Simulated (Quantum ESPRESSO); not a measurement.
# HfO2(111): a series in the number of trilayers, part 3 of 11

Wanted: a table for HfO2(111) against the number of trilayers, and what can be fitted to it.

Quantum ESPRESSO 7.5; plane-wave DFT, PBE, GBRV ultrasoft pseudopotentials.

So far. Step 2 (Relaxing cell and ions of the reference):  The last row is no step: it is a fresh SCF in the final cell with a new plane-wave basis, -0 meV from the row before.

### Step 4. Relaxation with pw.x, 2 trilayers

What the set-up leaves free in this member is relaxed.

System of this step: HfO2(111), 2 trilayers. The cell holds 6 atoms: 4 O and 2 Hf. Its edges and angles: a = 3.595 Å, b = 3.595 Å, c = 20.447 Å, α = 90.0°, β = 90.0°, γ = 120.0°. It derives from HfO2. Vacuum lies along c.

The input, m0.relax.in:

```
&control
  prefix = 'm0.relax'
  outdir = './out'
  pseudo_dir = './pseudo'
  nstep = 90
  forc_conv_thr = 6e-05
  calculation = 'relax'
  etot_conv_thr = 1e-07
/
&system
  ibrav = 0
  nat = 6
  ntyp = 2
  ecutwfc = 40
  ecutrho = 200
  occupations = 'fixed'
/
&electrons
  conv_thr = 1e-10
  mixing_beta = 0.4
  electron_maxstep = 120
/
&ions
/
ATOMIC_SPECIES
  O   15.9990  o_pbe_v1.2.uspp.F.UPF
  Hf  178.4900  hf_pbe_v1.uspp.F.UPF
CELL_PARAMETERS angstrom
  3.59501195800000 0.00000000000000 0.00000000000000
  -1.79750597900000 3.11337168288421 0.00000000000000
  0.00000000000000 0.00000000000000 20.44743947978511
ATOMIC_POSITIONS crystal
  O   0.666666666700 0.333333333300 0.392334782777
  Hf  0.000000000000 0.000000000000 0.428223188518
  O   0.333333333300 0.666666666700 0.464111594259
  O   0.000000000000 0.000000000000 0.535888405741
  Hf  0.333333333300 0.666666666700 0.571776811482
  O   0.666666666700 0.333333333300 0.607665217223
K_POINTS automatic
  6 6 1 0 0 0
```

Started as:

```sh
OMP_NUM_THREADS=1 mpirun -n 8 pw.x -nk 2 -in m0.relax.in > m0.relax.out
```

The program printed:

```text
[banner, memory and clock lines left out]
Program PWSCF v.7.5 starts

          URL

     Message from routine setup:
     using ibrav=0 with symmetry is DISCOURAGED, use correct ibrav instead

     bravais-lattice index     =            0
     lattice parameter (alat)  =       6.7936  a.u.
     unit-cell volume          =    1544.4251 (a.u.)^3
     number of atoms/cell      =            6
     number of atomic types    =            2
     number of electrons       =        48.00
     number of Kohn-Sham states=           24
     kinetic-energy cutoff     =      40.0000  Ry
     charge density cutoff     =     200.0000  Ry
     scf convergence threshold =      1.0E-10
     mixing beta               =       0.4000
     number of iterations used =            8  plain     mixing
     energy convergence thresh.=      1.0E-07
     force convergence thresh. =      6.0E-05
     Exchange-correlation= SLA  PW   PBE  PBE
                           (   1   4   3   4   0   0   0)
     nstep                     =           90

     celldm(1)=   6.793588  celldm(2)=   0.000000  celldm(3)=   0.000000
     celldm(4)=   0.000000  celldm(5)=   0.000000  celldm(6)=   0.000000

     crystal axes: (cart. coord. in units of alat)
               a(1) = (   1.000000   0.000000   0.000000 )
               a(2) = (  -0.500000   0.866025   0.000000 )
               a(3) = (   0.000000   0.000000   5.687725 )

     reciprocal axes: (cart. coord. in units 2 pi/alat)
               b(1) = (  1.000000  0.577350 -0.000000 )
               b(2) = (  0.000000  1.154701  0.000000 )
               b(3) = (  0.000000 -0.000000  0.175817 )

     PseudoPot. # 1 for O  read from file:
     ./pseudo/o_pbe_v1.2.uspp.F.UPF
     Pseudo is Ultrasoft + core correction, Zval =  6.0
     Generated by new atomic code, or converted to UPF format
     Using radial grid of  737 points,  5 beta functions with:
                l(1) =   0
                l(2) =   0
                l(3) =   1
                l(4) =   1
                l(5) =   2
     Q(r) pseudized with  8 coefficients,  rinner =    0.900   0.900   0.900
                                                       0.900   0.900

     PseudoPot. # 2 for Hf read from file:
     ./pseudo/hf_pbe_v1.uspp.F.UPF
     Pseudo is Ultrasoft + core correction, Zval = 12.0
     Generated by new atomic code, or converted to UPF format
     Using radial grid of  921 points,  8 beta functions with:
                l(1) =   0
                l(2) =   0
                l(3) =   0
                l(4) =   1
                l(5) =   1
                l(6) =   2
                l(7) =   2
                l(8) =   3
     Q(r) pseudized with  6 coefficients,  rinner =    1.200   1.200   1.200
                                                       1.200   1.200   1.200
                                                       1.200

     atomic species   valence    mass     pseudopotential
     O                 6.00    15.99900     O ( 1.00)
     Hf               12.00   178.49000     Hf( 1.00)

     12 Sym. Ops., with inversion, found ( 6 have fractional translation)

   Cartesian axes

     site n.     atom                  positions (alat units)
         1        O      tau(   1) = (   0.5000000   0.2886751   2.2314924  )
         2        Hf     tau(   2) = (   0.0000000   0.0000000   2.4356157  )
         3        O      tau(   3) = (  -0.0000000   0.5773503   2.6397391  )
         4        O      tau(   4) = (   0.0000000   0.0000000   3.0479859  )
         5        Hf     tau(   5) = (  -0.0000000   0.5773503   3.2521093  )
         6        O      tau(   6) = (   0.5000000   0.2886751   3.4562327  )

     number of k points=     7
                       cart. coord. in units 2pi/alat
        k(    1) = (   0.0000000   0.0000000   0.0000000), wk =   0.0555556
        k(    2) = (   0.0000000   0.1924501   0.0000000), wk =   0.3333333
        k(    3) = (   0.0000000   0.3849002   0.0000000), wk =   0.3333333
        k(    4) = (   0.0000000  -0.5773503   0.0000000), wk =   0.1666667
        k(    5) = (   0.1666667   0.2886751   0.0000000), wk =   0.3333333
        k(    6) = (   0.1666667   0.4811252   0.0000000), wk =   0.6666667
        k(    7) = (   0.3333333   0.5773503   0.0000000), wk =   0.1111111

     Dense  grid:    73829 G-vectors     FFT dimensions: (  36,  36, 180)

     Smooth grid:    52865 G-vectors     FFT dimensions: (  27,  27, 160)

     Check: negative core charge=   -0.000019

     Initial potential from superposition of free atoms

     starting charge      44.0000, renormalised to      48.0000

     negative rho (up, down):  2.355E-01 0.000E+00
     Starting wfcs are   42 randomized atomic wfcs

     per-process dynamical memory:    29.6 Mb

     Self-consistent Calculation

     iteration #  1     ecut=    40.00 Ry     beta= 0.40
     Davidson diagonalization with overlap
     ethr =  1.00E-02,  avg # of iterations =  2.0

     negative rho (up, down):  2.273E-01 0.000E+00

     total energy              =    -447.84308568 Ry
     estimated scf accuracy    <       2.24107981 Ry

     iteration #  2     ecut=    40.00 Ry     beta= 0.40
     Davidson diagonalization with overlap
     ethr =  4.67E-03,  avg # of iterations =  2.0

     negative rho (up, down):  2.264E-01 0.000E+00

     total energy              =    -447.89557213 Ry
     estimated scf accuracy    <       0.41887337 Ry

     iteration #  3     ecut=    40.00 Ry     beta= 0.40
     Davidson diagonalization with overlap
     ethr =  8.73E-04,  avg # of iterations =  2.4

     negative rho (up, down):  2.290E-01 0.000E+00

     total energy              =    -447.95002773 Ry
     estimated scf accuracy    <       0.03996696 Ry

     iteration #  4     ecut=    40.00 Ry     beta= 0.40
     Davidson diagonalization with overlap
     ethr =  8.33E-05,  avg # of iterations =  4.6

     negative rho (up, down):  2.300E-01 0.000E+00

     total energy              =    -447.96476843 Ry
     estimated scf accuracy    <       0.00417610 Ry

     iteration #  5     ecut=    40.00 Ry     beta= 0.40
     Davidson diagonalization with overlap
     ethr =  8.70E-06,  avg # of iterations =  4.0

     negative rho (up, down):  2.305E-01 0.000E+00

     total energy              =    -447.96572551 Ry
     estimated scf accuracy    <       0.00067915 Ry

     iteration #  6     ecut=    40.00 Ry     beta= 0.40
     Davidson diagonalization with overlap
     ethr =  1.41E-06,  avg # of iterations =  4.0

     negative rho (up, down):  2.307E-01 0.000E+00

     total energy              =    -447.96578105 Ry
     estimated scf accuracy    <       0.00024722 Ry

[...]
atom    6 type  1   force =     0.00000000    0.00000000    0.00006575

     Total force =     0.000176     Total SCF correction =     0.000007
     Energy error            =      5.4E-07 Ry
     Gradient error          =      7.8E-05 Ry/Bohr

     number of scf cycles    =  10
     number of bfgs steps    =   9

     energy             old  =    -447.9735919153 Ry
     energy             new  =    -447.9735924548 Ry

     CASE: energy            _new < energy            _old

     new trust radius        =       0.0003390765 bohr
     new conv_thr            =            1.3E-12 Ry

ATOMIC_POSITIONS (crystal)
O                0.6666666667        0.3333333333        0.3921658541
Hf              -0.0000000000       -0.0000000000        0.4305311781
O                0.3333333333        0.6666666667        0.4667377615
O                0.0000000000        0.0000000000        0.5332622385
Hf               0.3333333333        0.6666666667        0.5694688219
O                0.6666666667        0.3333333333        0.6078341459

     XML data file
     NEW-OLD atomic charge density approx. for the potential

     Check: negative core charge=   -0.000019

     negative rho (up, down):  2.376E-01 0.000E+00

     per-process dynamical memory:    52.3 Mb

     Self-consistent Calculation

     iteration #  1     ecut=    40.00 Ry     beta= 0.40
     Davidson diagonalization with overlap
     ethr =  1.00E-06,  avg # of iterations =  2.0

     Threshold (ethr) on eigenvalues was too large:
     Diagonalizing with lowered threshold

     Davidson diagonalization with overlap
     ethr =  4.83E-11,  avg # of iterations =  5.1

     negative rho (up, down):  2.376E-01 0.000E+00

     total energy              =    -447.97359247 Ry
     estimated scf accuracy    <       0.00000009 Ry

     iteration #  2     ecut=    40.00 Ry     beta= 0.40
     Davidson diagonalization with overlap
     ethr =  1.89E-10,  avg # of iterations =  3.4

     negative rho (up, down):  2.376E-01 0.000E+00

     total energy              =    -447.97359249 Ry
     estimated scf accuracy    <       0.00000002 Ry

     iteration #  3     ecut=    40.00 Ry     beta= 0.40
     Davidson diagonalization with overlap
     ethr =  3.38E-11,  avg # of iterations =  3.4

     negative rho (up, down):  2.376E-01 0.000E+00

     total energy              =    -447.97359250 Ry
     estimated scf accuracy    <          1.2E-09 Ry

     iteration #  4     ecut=    40.00 Ry     beta= 0.40
     Davidson diagonalization with overlap
     ethr =  2.53E-12,  avg # of iterations =  3.3

     negative rho (up, down):  2.376E-01 0.000E+00

     total energy              =    -447.97359250 Ry
     estimated scf accuracy    <          4.1E-10 Ry

     iteration #  5     ecut=    40.00 Ry     beta= 0.40
     Davidson diagonalization with overlap
     ethr =  8.46E-13,  avg # of iterations =  3.6

     negative rho (up, down):  2.376E-01 0.000E+00

     total energy              =    -447.97359250 Ry
     estimated scf accuracy    <          6.3E-11 Ry

     iteration #  6     ecut=    40.00 Ry     beta= 0.40
     Davidson diagonalization with overlap
     ethr =  1.31E-13,  avg # of iterations =  4.0

     negative rho (up, down):  2.376E-01 0.000E+00

     total energy              =    -447.97359250 Ry
     estimated scf accuracy    <          1.3E-11 Ry

     iteration #  7     ecut=    40.00 Ry     beta= 0.40
     Davidson diagonalization with overlap
     ethr =  1.00E-13,  avg # of iterations =  2.0

     negative rho (up, down):  2.376E-01 0.000E+00

     total energy              =    -447.97359250 Ry
     estimated scf accuracy    <          1.9E-12 Ry

     iteration #  8     ecut=    40.00 Ry     beta= 0.40
     Davidson diagonalization with overlap
     ethr =  1.00E-13,  avg # of iterations =  1.0

     negative rho (up, down):  2.376E-01 0.000E+00

     End of self-consistent calculation

          k = 0.0000 0.0000 0.0000 (  6545 PWs)   bands (ev):

   -62.3541 -62.3446 -31.2619 -30.9847 -30.8182 -30.8182 -30.7845 -30.7845
   -19.2825 -18.3356 -16.7426 -16.6569  -6.0074  -6.0074  -5.6089  -5.1549
    -5.1549  -3.6081  -2.5524  -2.5221  -2.2643  -2.2643  -1.8113  -1.8113

          k = 0.0000 0.1925 0.0000 (  6578 PWs)   bands (ev):

   -62.3514 -62.3430 -31.2408 -31.0056 -30.8827 -30.8598 -30.8349 -30.7968
   -19.0373 -18.1335 -16.8393 -16.8294  -5.8420  -5.8124  -5.5468  -4.7951
    -4.7938  -4.2822  -2.8449  -2.6389  -2.4290  -1.9697  -1.8426  -1.8190

          k = 0.0000 0.3849 0.0000 (  6606 PWs)   bands (ev):

   -62.3456 -62.3401 -31.2108 -31.1031 -30.9903 -30.9510 -30.8677 -30.8218
   -18.5734 -17.9124 -16.9740 -16.9255  -6.2938  -5.5211  -5.3762  -4.4833
    -4.2212  -3.9019  -3.1489  -3.0285  -2.2309  -2.1907  -1.9608  -1.4290

          k = 0.0000-0.5774 0.0000 (  6626 PWs)   bands (ev):

   -62.3423 -62.3392 -31.2194 -31.1699 -31.0035 -30.9903 -30.8836 -30.8345
   -18.3651 -17.9708 -16.8995 -16.8728  -6.7820  -5.3781  -5.2792  -4.5613
    -3.9261  -3.1236  -3.0610  -2.7560  -2.6491  -2.3614  -1.8544  -1.5187

          k = 0.1667 0.2887 0.0000 (  6593 PWs)   bands (ev):

   -62.3471 -62.3408 -31.2115 -31.0631 -30.9621 -30.9304 -30.8634 -30.8360
   -18.6769 -17.9217 -16.9808 -16.9299  -5.9211  -5.5358  -5.5351  -4.5745
    -4.5543  -4.1130  -3.1967  -2.6371  -2.5604  -2.1449  -1.7696  -1.5402

          k = 0.1667 0.4811 0.0000 (  6594 PWs)   bands (ev):

   -62.3423 -62.3391 -31.1930 -31.1378 -31.0139 -30.9747 -30.9094 -30.8771
   -18.3273 -17.9466 -16.9225 -16.9040  -6.4124  -5.7078  -5.2711  -4.6702
    -3.9204  -3.3624  -3.0969  -2.8923  -2.4724  -2.3328  -1.7982  -1.4870

          k = 0.3333 0.5774 0.0000 (  6621 PWs)   bands (ev):

   -62.3396 -62.3396 -31.1436 -31.1436 -31.0355 -30.9772 -30.9447 -30.9447
   -18.0881 -18.0881 -16.8838 -16.8791  -6.1658  -5.7495  -5.7495  -4.2945
    -4.2945  -3.2034  -2.9018  -2.9018  -2.2058  -2.1088  -2.1088  -1.6966

     highest occupied level (ev):    -1.4290

!    total energy              =    -447.97359250 Ry
     estimated scf accuracy    <          1.4E-13 Ry

     The total energy is the sum of the following terms:
     one-electron contribution =   -2552.17630058 Ry
     hartree contribution      =    1282.14883550 Ry
     xc contribution           =    -180.77918599 Ry
     ewald contribution        =    1002.83305857 Ry

     convergence has been achieved in   8 iterations

     negative rho (up, down):  2.376E-01 0.000E+00

     Forces acting on atoms (cartesian axes, Ry/au):

     atom    1 type  1   force =     0.00000000    0.00000000   -0.00000371
     atom    2 type  2   force =     0.00000000   -0.00000000    0.00000294
     atom    3 type  1   force =     0.00000000    0.00000000    0.00000033
     atom    4 type  1   force =     0.00000000    0.00000000   -0.00000033
     atom    5 type  2   force =     0.00000000    0.00000000   -0.00000294
     atom    6 type  1   force =     0.00000000    0.00000000    0.00000371

     Total force =     0.000007     Total SCF correction =     0.000002
     SCF correction compared to forces is large: reduce conv_thr to get better values
     Energy error            =      4.1E-08 Ry
     Gradient error          =      3.7E-06 Ry/Bohr

     bfgs converged in  11 scf cycles and  10 bfgs steps
     (criteria: energy <  1.0E-07 Ry, force <  6.0E-05 Ry/Bohr)

     End of BFGS Geometry Optimization

     Final energy             =    -447.9735924960 Ry

     File ./out/m0.relax.bfgs deleted, as requested
Begin final coordinates

ATOMIC_POSITIONS (crystal)
O                0.6666666667        0.3333333333        0.3921658541
Hf              -0.0000000000       -0.0000000000        0.4305311781
O                0.3333333333        0.6666666667        0.4667377615
O                0.0000000000        0.0000000000        0.5332622385
Hf               0.3333333333        0.6666666667        0.5694688219
O                0.6666666667        0.3333333333        0.6078341459
End final coordinates

     XML data file, charge density, pseudopotentials, collected wavefunctions

                                        0.00s GPU  (    2110 calls)
```

The job ended after 2.2 min (8 MPI ranks of Arm Neoverse N1, shared host; peak memory 1 GiB; 17 min of CPU time).

Relaxation path:

| step | energy less that of the first step (eV) | largest force (eV/Å) |
| --- | --- | --- |
| 1 | 0.0000 | 1.1875 |
| 2 | -0.0719 | 0.5938 |
| 3 | -0.0998 | 0.2031 |
| 4 | -0.1027 | 0.1215 |
| 5 | -0.1043 | 0.0757 |
| 6 | -0.1047 | 0.0465 |
| 7 | -0.1050 | 0.0495 |
| 8 | -0.1052 | 0.0374 |
| 9 | -0.1053 | 0.0096 |
| 10 | -0.1053 | 0.0020 |
| 11 | -0.1053 | 0.0001 |

The atoms that moved most (Å):

| atom | dx | dy | dz | length |
| --- | --- | --- | --- | --- |
| O4 | 0.000 | 0.000 | -0.054 | 0.054 |
| O3 | 0.000 | 0.000 | 0.054 | 0.054 |
| Hf2 | 0.000 | 0.000 | 0.047 | 0.047 |
| Hf5 | 0.000 | 0.000 | -0.047 | 0.047 |

The relaxed structure:

```xyz
6
Lattice="3.5950 0.0000 0.0000 -1.7975 3.1134 0.0000 0.0000 0.0000 20.4474" Properties=species:S:1:pos:R:3
O     1.7975    1.0378    8.0188
Hf    0.0000    0.0000    8.8033
O     0.0000    2.0756    9.5436
O     0.0000    0.0000   10.9038
Hf    0.0000    2.0756   11.6442
O     1.7975    1.0378   12.4287
```

The relaxation lowers the energy by 18 meV an atom.

Numbers from this step:

```
free energy                    : -6094.9912 eV
valence top, on the run's zero : -1.429 eV
```

(Continued in part 4 of 11.)

[Logs are printed without paths, hosts, clocks, repeated set-up lines and the standing remarks that a program may print on its own settings, such as how far it seeks lower states.]

[Hosts, paths, dates, database ids (printed as entryN), source tags and the programs' standing remarks are cut or masked in the printed files.]

[Maps of the electrostatic potential energy from the unnamed code leave out the sawtooth potential of an applied field or a dipole correction, so their vacuum need not be flat; planar profiles and work functions include it.]
